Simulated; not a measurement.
# LaLuN2 (built on the sites of a database entry of LaN): from the cell to its phonons

Wanted: phonon frequencies of LaLuN2 (built on the sites of a database entry of LaN) and what follows from them.

Calculated with an electronic-structure code; DFT PBEsol, scalar-relativistic, plane waves, PAW.

The structure was built from a prototype and need not be the compound's stable phase.

## Step 1: The structure

It takes space group P4mm (No. 99, tetragonal). Conventional cell: a = 4.301 Å, b = 4.301 Å, c = 3.623 Å, α = 90.00°, β = 90.00°, γ = 90.00°. Lu has 4 N at 2.35 Å nearest. La has 4 N at 2.35 Å nearest. N has 2 Lu at 2.35 Å and 2 La at 2.35 Å nearest. Farther neighbours and most contacts between anions are not listed.

Structure file:

```cif
data_structure
_symmetry_space_group_name_H-M 'P 1'
_symmetry_Int_Tables_number 1
_cell_length_a 4.3008
_cell_length_b 4.3008
_cell_length_c 3.6233
_cell_angle_alpha 90.000
_cell_angle_beta 90.000
_cell_angle_gamma 90.000
_cell_volume 67.02
loop_
_atom_site_label
_atom_site_type_symbol
_atom_site_fract_x
_atom_site_fract_y
_atom_site_fract_z
_atom_site_occupancy
Lu1 Lu 0.50000 0.00000 0.26149 1
La2 La 0.00000 0.50000 0.73851 1
N3 N 0.50000 0.50000 0.00000 1
N4 N 0.00000 0.00000 0.00000 1
```

## Step 2: Coarse relaxation

A rough relaxation comes first, because large forces or stress need no tight tolerances yet.

The input, input.yaml:

```yaml
crystal:
  lattice:
    - [4.30084, 0.0, 0.0]
    - [0.0, 4.30084, 0.0]
    - [0.0, 0.0, 3.6233]
  atoms:
    - { symbol: Lu, position: [0.5, 0.0, 0.26149] }
    - { symbol: La, position: [0.0, 0.5, 0.73851] }
    - { symbol: "N", position: [0.5, 0.5, 0.0] }
    - { symbol: "N", position: [0.0, 0.0, 0.0] }
kpoints:
  mp_grid: { grid: [6, 6, 6] }
hamiltonian:
  xc: pbesol
scf:
  occupations: { method: gaussian, width: 0.1 }
output:
  forces: true
  stress: true
  eigenvalues: true
relax:
  adjacent_minimum: "off"
  f_tol: 0.05
  max_steps: 80
  cell: { stress_tol: 0.5 }
```

The run is started by

```sh
$ dft run input.yaml --threads 8 --pin off --max-ram 14336MiB --backend cpu --events-out ev --progress --plain --runs-dir out
```

Numbers of over 12 decimals in the logs are rounded to 6 here.

Output:

```text
The last accepted step is kept in <dir> (removed where the run ends without a failure and the disk answers)
Engine: dft, x86_64-unknown-linux-gnu
Pseudopotentials: kind: paw
Pseudopotential: Lu, paw, valence charge 25, recommended cutoff 420 eV (normal), Lu.paw
Pseudopotential: La, paw, valence charge 11, recommended cutoff 420 eV (normal), La.paw
[...]
cell:  # Å, volume = 64.7919 Å³
    - [4.272149, 0, -1.929429304076645e-17]
    - [0, 4.272149, 0]
    - [-1.6254734418069276e-17, 0, 3.549996]
  atoms:
    - { symbol: Lu, position: [0.5, 0, 0.217204] }
    - { symbol: La, position: [-3.78903715415806e-18, 0.5, 0.715361] }
    - { symbol: N, position: [0.5, 0.5, 0.033717] }
    - { symbol: N, position: [5.518878831487689e-18, 0, 0.033717] }
[key lines of the parts left out:]
SCF converged after 6 iterations
Free energy (F): -21534.849470 eV
Fermi energy:    13.924558 eV
P = ⅓ Tr σ = -0.1177 GPa (-1.177 kbar)
```

The job ended after 10 s (8 threads of Intel Xeon Platinum 8259CL at 2.50GHz (Skylake/Cascade Lake), shared host; peak memory 0.53 GiB; 68 s of CPU time).

Step by step:

| step | energy less that of the first step (eV) | largest force component (eV/Å) | pressure (GPa) | volume (Å³) |
| --- | --- | --- | --- | --- |
| 1 | 0.0000 | 1.8797 | -4.60 | 67.02 |
| 2 | -0.3436 | 0.5515 | 2.14 | 64.01 |
| 3 | -0.3349 | 0.8273 | -1.85 | 64.72 |
| 4 | -0.3763 | 0.0515 | -0.08 | 64.52 |
| 5 | -0.3777 | 0.0265 | -0.05 | 64.79 |
| 6* | -0.3740 | 0.0263 | -0.12 | 64.79 |

Relaxation steps marked * repeat the geometry before them on a plane-wave basis chosen anew for their cell, so energy and pressure can jump there. Relaxation step 3 was tried and not accepted.

The run keeps the 8 symmetry operations that it works with, so distortions that break them were not tested.

| conventional cell, symmetrised | before | after | change |
| --- | --- | --- | --- |
| a (Å) | 4.301 | 4.272 | -0.7 % |
| b (Å) | 4.301 | 4.272 | -0.7 % |
| c (Å) | 3.623 | 3.550 | -2.0 % |
| volume (Å³/atom) | 16.76 | 16.20 | -3.3 % |

The atoms that moved most (Å, as changes of fractional coordinates times the final cell):

| atom | dx | dy | dz | length |
| --- | --- | --- | --- | --- |
| Lu1 | 0.000 | 0.000 | -0.157 | 0.157 |
| N4 | 0.000 | 0.000 | 0.120 | 0.120 |
| N3 | 0.000 | 0.000 | 0.120 | 0.120 |
| La2 | 0.000 | 0.000 | -0.082 | 0.082 |

The relaxed structure:

```xyz
4
Lattice="4.2721 0.0000 0.0000 0.0000 4.2721 0.0000 0.0000 0.0000 3.5500" Properties=species:S:1:pos:R:3 pbc="T T T"
Lu    2.1361    0.0000    0.7711
La    0.0000    2.1361    2.5395
N     2.1361    2.1361    0.1197
N     0.0000    0.0000    0.1197
```

A gap read on the k-mesh alone can miss the band edges.

This step gave:

```
pressure           : -0.1177 GPa
volume per atom    : 16.20 Å³
gap on the k-mesh  : 0.5265 eV
direct gap on mesh : 0.6720 eV
```

In this step the volume went from 16.76 to 16.20 Å³/atom.

## Step 3: Bringing the structure to rest

Harmonic phonons are second derivatives at a point where the forces vanish, and they are wanted at zero stress, so atoms and cell are relaxed first.

The input, input.yaml:

```yaml
crystal:
  lattice:
    - [4.2721490578, 0.0, 0.0]
    - [0.0, 4.2721490578, 0.0]
    - [0.0, 0.0, 3.5499963819]
  atoms:
    - { symbol: Lu, position: [0.5, 0.0, 0.2172044474] }
    - { symbol: La, position: [0.0, 0.5, 0.7153611416] }
    - { symbol: "N", position: [0.5, 0.5, 0.0337172055] }
    - { symbol: "N", position: [0.0, 0.0, 0.0337172055] }
kpoints:
  mp_grid: { grid: [8, 8, 8] }
hamiltonian:
  xc: pbesol
scf:
  occupations: { method: gaussian, width: 0.02 }
output:
  forces: true
  stress: true
  eigenvalues: true
  write_density: true
  write_potential: true
  elf: true
  volumetric_format: npy
relax:
  adjacent_minimum: "off"
  f_tol: 0.005
  max_steps: 80
  cell: { stress_tol: 0.05 }
```

Output:

```text
[...]
Crystal: 4 atoms, lattice volume = 64.792 Å³
Basis set: ecut = 420 eV, 1259 PW (Γ), exchange–correlation on 60×60×48 points (8 copies of the dense FFT grid, shifted against one another)
Bands: 28, of which v1, the nominal top of the filled ones, is band 23 counted from 1 (22 counted from 0)
Symmetry: 8 space group operations
[...]
k-points: 75 of 512 (time reversal used)
[...]
SCF iter   1: F=—  HF=-21534.874013 eV  |F-HF|=—  |Δ(HF+E_count)|=         —  Δρ=1.25e-2  dr2=1.02e-1  ethr=1.77e-3  ⟨swp⟩=6.1  Hψ=10672  notcnv=0
[...]
SCF iter   8: F=-21534.849983 eV  HF=-21534.849983 eV  |F-HF|=5.46e-8  |Δ(HF+E_count)|=   1.37e-7  Δρ=9.29e-6  dr2=5.07e-8  ethr=2.17e-10  ⟨swp⟩=18.8  Hψ=25014  notcnv=0
SCF 1 converged in 8 iterations: F = -21534.849983 eV  dr2 = 5.07e-8
  Residual-converged pass: ⟨swp⟩=1.1  Hψ=2405  notcnv=0  max |occ|·‖R‖ = 7.0e-9 eV (tolerance 1.0e-8 eV)  dr2=5.07e-8  dr2_onsite=7.36e-8  max |Δocc| = 1.0e-89
[...]
relax step   1: F+E_penalty+E_count = -21534.84998266 eV  Δ(F+E_penalty+E_count) = +0.000e0 eV  max|allowed force component| = 2.690e-2 eV/Å  Δτ_max = 0.0000 Å  P = -0.116 GPa  Ω = 64.792 Å³  (8 SCF iters, dr2 threshold 1.00e-7 eV, accepted)
Crystal: 4 atoms, lattice volume = 64.521 Å³
[...]
SCF iter   7: F=-21534.850607 eV  HF=-21534.850607 eV  |F-HF|=2.41e-9  |Δ(HF+E_count)|=   1.09e-8  Δρ=2.63e-6  dr2=6.56e-9  ethr=1.47e-10  ⟨swp⟩=13.2  Hψ=21217  notcnv=0
SCF 2 converged in 7 iterations: F = -21534.850607 eV  dr2 = 6.56e-9
relax step   2: F+E_penalty+E_count = -21534.85060732 eV  Δ(F+E_penalty+E_count) = -6.247e-4 eV  max|allowed force component| = 2.161e-2 eV/Å  Δτ_max = 0.0055 Å  P = +0.192 GPa  Ω = 64.521 Å³  energy of the carried Pulay correction = +5.631e-4 eV  (7 SCF iters, dr2 threshold 6.76e-8 eV, accepted)
Crystal: 4 atoms, lattice volume = 64.664 Å³
[...]
SCF iter   5: F=-21534.850403 eV  HF=-21534.850403 eV  |F-HF|=3.89e-8  |Δ(HF+E_count)|=   1.02e-8  Δρ=9.53e-6  dr2=5.74e-8  ethr=3.46e-10  ⟨swp⟩=13.4  Hψ=22831  notcnv=0
SCF 3 converged in 5 iterations: F = -21534.850403 eV  dr2 = 5.74e-8
[...]
relax step   3: F+E_penalty+E_count = -21534.85040254 eV  Δ(F+E_penalty+E_count) = +2.048e-4 eV  max|allowed force component| = 6.918e-3 eV/Å  Δτ_max = 0.0009 Å  P = -0.014 GPa  Ω = 64.664 Å³  energy of the carried Pulay correction = +2.655e-4 eV  (5 SCF iters, dr2 threshold 1.59e-7 eV, accepted)
[...]
relax step   4: F+E_penalty+E_count = -21534.85036595 eV  Δ(F+E_penalty+E_count) = +3.659e-5 eV  max|allowed force component| = 3.494e-3 eV/Å  Δτ_max = 0.0011 Å  P = -0.009 GPa  Ω = 64.683 Å³  energy of the carried Pulay correction = +2.267e-4 eV  (6 SCF iters, dr2 threshold 2.99e-9 eV, accepted)
[...]
SCF iter   1: F=—  HF=-21534.850107 eV  |F-HF|=—  |Δ(HF+E_count)|=         —  Δρ=1.04e-5  dr2=2.70e-8  ethr=2.43e-7  ⟨swp⟩=4.2  Hψ=18931  notcnv=0
eigensolver tolerance schedule: the retry pair's looser diagonalisation over-reported the residual by 4145.97 of it (diagonalisation noise at 0.48 of the residual, at the tolerance the schedule requests for it); recorded, not acted on — ethr = c·dr2/N_el stays at c = 1.0e-1
[...]
SCF iter   2: F=—  HF=-21534.850146 eV  |F-HF|=—  |Δ(HF+E_count)|=   3.84e-5  Δρ=5.77e-6  dr2=1.36e-8  ethr=5.86e-11  ⟨swp⟩=4.0  Hψ=6693  notcnv=0
[...]
SCF iter   6: F=-21534.850146 eV  HF=-21534.850146 eV  |F-HF|=2.18e-11  |Δ(HF+E_count)|=  2.18e-11  Δρ=9.53e-8  dr2=7.15e-12  ethr=1.00e-12  ⟨swp⟩=7.9  Hψ=13422  notcnv=0
SCF 5 converged in 6 iterations: F = -21534.850146 eV  dr2 = 7.15e-12
relax step   5: F+E_penalty+E_count = -21534.85014567 eV  Δ(F+E_penalty+E_count) = +2.203e-4 eV  max|allowed force component| = 3.509e-3 eV/Å  Δτ_max = 0.0000 Å  P = -0.014 GPa  Ω = 64.683 Å³  stress off target by 2.11e-2 GPa  SCF on the basis re-selected at this cell (its energy is not comparable with the rows above)  (6 SCF iters)
[...]
SCF converged after 6 iterations
Free energy (F): -21534.850146 eV
[...]
Internal energy: -21534.850146 eV  (E = F + TS)
E sigma→0 (E₀):  -21534.850146 eV
Fermi energy:    13.939982 eV
[...]
--- Forces (eV/Å), atoms counted from 1 ---
  atom   1  Lu     0.00000000     0.00000000     0.00350877
  atom   2  La    -0.00000000    -0.00000000    -0.00220523
  atom   3  N     -0.00000000     0.00000000    -0.00065268
  atom   4  N      0.00000000    -0.00000000    -0.00065268
  max |Σ_I F_I| component: 1.83e-6 eV/Å
--- Stress (GPa, compression-positive) ---
       -0.010487      -0.000000       0.000000
       -0.000000      -0.010487      -0.000000
        0.000000      -0.000000      -0.021138
  P = ⅓ Tr σ = -0.0140 GPa (-0.140 kbar)
--- Band table (eV; the first three rows and the last of 75) ---
  k-point 0: bands = [... 19 lower, 11.9782, 12.5431, 13.5307, 13.5307, 14.2179, 15.4012, 16.8580, 17.1420, ... 1 higher]
  k-point 1: bands = [... 19 lower, 11.8325, 12.1741, 13.3592, 13.3592, 14.5104, 15.5238, 17.0531, 17.3584, ... 1 higher]
  k-point 2: bands = [... 19 lower, 11.4770, 11.4770, 13.0268, 13.0268, 15.4571, 15.8597, 17.5989, 17.6574, ... 1 higher]
  k-point 74: bands = [... 19 lower, 11.9588, 12.0231, 12.0405, 12.7029, 14.6845, 17.1110, 17.1110, 17.5116, ... 1 higher]
--- Relaxed structure (4 steps of the walk, 4 accepted, 1 SCFs on fresh bases) ---
[...]
cell:  # Å, volume = 64.6828 Å³
    - [4.271346, 0, -1.1525022932221527e-18]
    - [0, 4.271346, 0]
    - [-9.576863811903152e-19, 0, 3.545353]
  atoms:
    - { symbol: Lu, position: [0.500000, 0, 0.218172] }
    - { symbol: La, position: [0, 0.500000, 0.715544] }
    - { symbol: N, position: [0.500000, 0.500000, 0.033142] }
    - { symbol: N, position: [0, 0, 0.033142] }
```

Wall time 13 s (8 threads); peak memory 0.6 GiB.

Step by step:

| step | energy less that of the first step (eV) | largest force component (eV/Å) | pressure (GPa) | volume (Å³) |
| --- | --- | --- | --- | --- |
| 1 | 0.0000 | 0.0269 | -0.12 | 64.79 |
| 2 | -0.0006 | 0.0216 | 0.19 | 64.52 |
| 3 | -0.0004 | 0.0069 | -0.01 | 64.66 |
| 4 | -0.0004 | 0.0035 | -0.01 | 64.68 |
| 5* | -0.0002 | 0.0035 | -0.01 | 64.68 |

Relaxation steps marked * repeat the geometry before them on a plane-wave basis chosen anew for their cell, so energy and pressure can jump there.

The run keeps the 8 symmetry operations that it works with, so distortions that break them were not tested.

| conventional cell, symmetrised | before | after | change |
| --- | --- | --- | --- |
| a (Å) | 4.272 | 4.271 | -0.0 % |
| b (Å) | 4.272 | 4.271 | -0.0 % |
| c (Å) | 3.550 | 3.545 | -0.1 % |
| volume (Å³/atom) | 16.20 | 16.17 | -0.2 % |

Final coordinates:

```
Lu La N
1.0
     4.27135    0.00000    0.00000
     0.00000    4.27135    0.00000
     0.00000    0.00000    3.54535
Lu La N
1 1 2
Direct
  0.50000 0.00000 0.21817
  0.00000 0.50000 0.71554
  0.50000 0.50000 0.03314
  0.00000 0.00000 0.03314
```

This step gave:

```
pressure           : -0.01404 GPa
gap on the k-mesh  : 0.5569 eV
volume per atom    : 16.17 Å³
direct gap on mesh : 0.6873 eV
```

Electrostatic potential energy in the ac plane at fractional y = 0.500, with atoms of La and N within 0.2 Å of it. With pseudopotentials it is smooth inside the atoms' cores, unlike the true potential.

Ten even steps from '_' (-36 eV) to '@' (17 eV), each cell a mean:
```
..::++%%%%**::..--%%%%##==::
::..::**%%%%####%%@@%%++....
##::..++%%@@@@@@@@@@##--..==
++::..++%%@@@@@@@@@@##==..--
....--**%%@@@@@@@@@@%%++::..
--==**%%@@@@@@@@@@@@%%##++==
####%%@@@@@@@@@@@@@@@@@@%%##
%%%%@@@@@@@@@@@@@@@@@@@@@@%%
@@@@@@@@@@%%**==##@@@@@@@@@@
%%%%@@@@@@++..__::##@@@@@@%%
**##%%@@@@==______**@@%%####
```
Columns run along a (4.3 Å; values clipped at the 3rd and 97th percentile), rows up along c (3.5 Å). Atoms in or near the plane, at fractional coordinates: La at (0.00, 0.72), N at (0.50, 0.03).

Valence density in the ac plane at fractional y = 0.500, with atoms of La and N within 0.2 Å of it. It is the smooth field of the valence electrons, not physical close to the nuclei.

Ten even steps from '_' (0.1 e/Å³) to '@' (3.5 e/Å³), each cell a mean:
```
==--::....--**##++::....::--
====--......::::::....::====
--====::____________..--====
--====::____________..::====
====--..______________::--==
--::..__________________..::
____________________________
____________....____________
__________::--==--..________
________..==##%%**::________
....____..++@@@@%%--..____..
```
Columns run along a (4.3 Å), rows up along c (3.5 Å). Atoms in or near the plane, at fractional coordinates: La at (0.00, 0.72), N at (0.50, 0.03).

ELF in the ac plane at fractional y = 0.500, with atoms of La and N within 0.2 Å of it. It is the smooth field of the valence electrons, not physical close to the nuclei.

Ten even steps from '0' (0.03) to '9' (0.85), each cell a mean:
```
99735986884489
57963689853786
03872367524871
04983122115982
68972000004897
99841011101589
54211355421135
00014788863100
00047998996200
11148964797211
76237941696246
```
Columns run along a (4.3 Å), rows up along c (3.5 Å). Atoms in or near the plane, at fractional coordinates: La at (0.00, 0.72), N at (0.50, 0.03).

In this step the volume went from 16.20 to 16.17 Å³/atom.

## Step 4: Tight relaxation

Phonons need a cell at rest on their own settings, so the relaxation is repeated with tight tolerances on forces and stress on the k mesh and occupations of the first response run.

The input, input.yaml:

```yaml
crystal:
  lattice:
    - [4.2713462816, 0.0, 0.0]
    - [0.0, 4.2713462816, 0.0]
    - [0.0, 0.0, 3.545353088]
  atoms:
    - { symbol: Lu, position: [0.5, 0.0, 0.2181715146] }
    - { symbol: La, position: [0.0, 0.5, 0.715544183] }
    - { symbol: "N", position: [0.5, 0.5, 0.0331421512] }
    - { symbol: "N", position: [0.0, 0.0, 0.0331421512] }
kpoints:
  mp_grid: { grid: [8, 8, 8] }
hamiltonian:
  xc: pbesol
scf:
  occupations: { method: fixed }
output:
  forces: true
  stress: true
  eigenvalues: true
relax:
  adjacent_minimum: "off"
  f_tol: 0.001
  max_steps: 60
  cell: { stress_tol: 0.01 }
```

Output:

```text
[...]
Crystal: 4 atoms, lattice volume = 64.683 Å³
Basis set: ecut = 420 eV, 1259 PW (Γ), exchange–correlation on 60×60×48 points (8 copies of the dense FFT grid, shifted against one another)
Bands: 28, of which v1, the nominal top of the filled ones, is band 23 counted from 1 (22 counted from 0)
Symmetry: 8 space group operations
[...]
k-points: 75 of 512 (time reversal used)
[...]
--- Relaxed structure (5 steps of the walk, 4 accepted, 2 SCFs on fresh bases) ---
[...]
cell:  # Å, volume = 64.6510 Å³
    - [4.271167, 0.0, 0]
    - [0.0, 4.271167, 0.0]
    - [0, 0.0, 3.543906]
  atoms:
    - { symbol: Lu, position: [0.5, 0.0, 0.218402] }
    - { symbol: La, position: [0, 0.5, 0.715327] }
    - { symbol: N, position: [0.5, 0.5, 0.033136] }
    - { symbol: N, position: [0, 0.0, 0.033136] }
[key lines of the parts left out:]
SCF converged after 8 iterations
Free energy (F): -21534.850147 eV
Fermi energy:    13.669528 eV
P = ⅓ Tr σ = -0.0054 GPa (-0.054 kbar)
```

It took 17 s on 8 threads; peak memory 0.6 GiB.

Little changed from the start: no atom moved by 0.005 Å and no cell edge by 0.1 %.

Numbers from this step:

| Quantity | Value |
| --- | --- |
| pressure | -0.005427 GPa |
| gap on the k-mesh | 0.5605 eV |
| volume per atom | 16.16 Å³ |
| direct gap on mesh | 0.6906 eV |

The largest force component left is 0.65 meV/Å and the pressure is -0.005 GPa, within the tolerances set. The cell now holds 16.16 Å³/atom.

(Part 1 of 3 ends here.)

[Logs are printed without paths, hosts, clocks, repeated set-up lines and the standing remarks that a program may print on its own settings, such as how far it seeks lower states.]

[Hosts, paths, dates, database ids (printed as entryN), source tags and the programs' standing remarks are cut or masked in the printed files.]
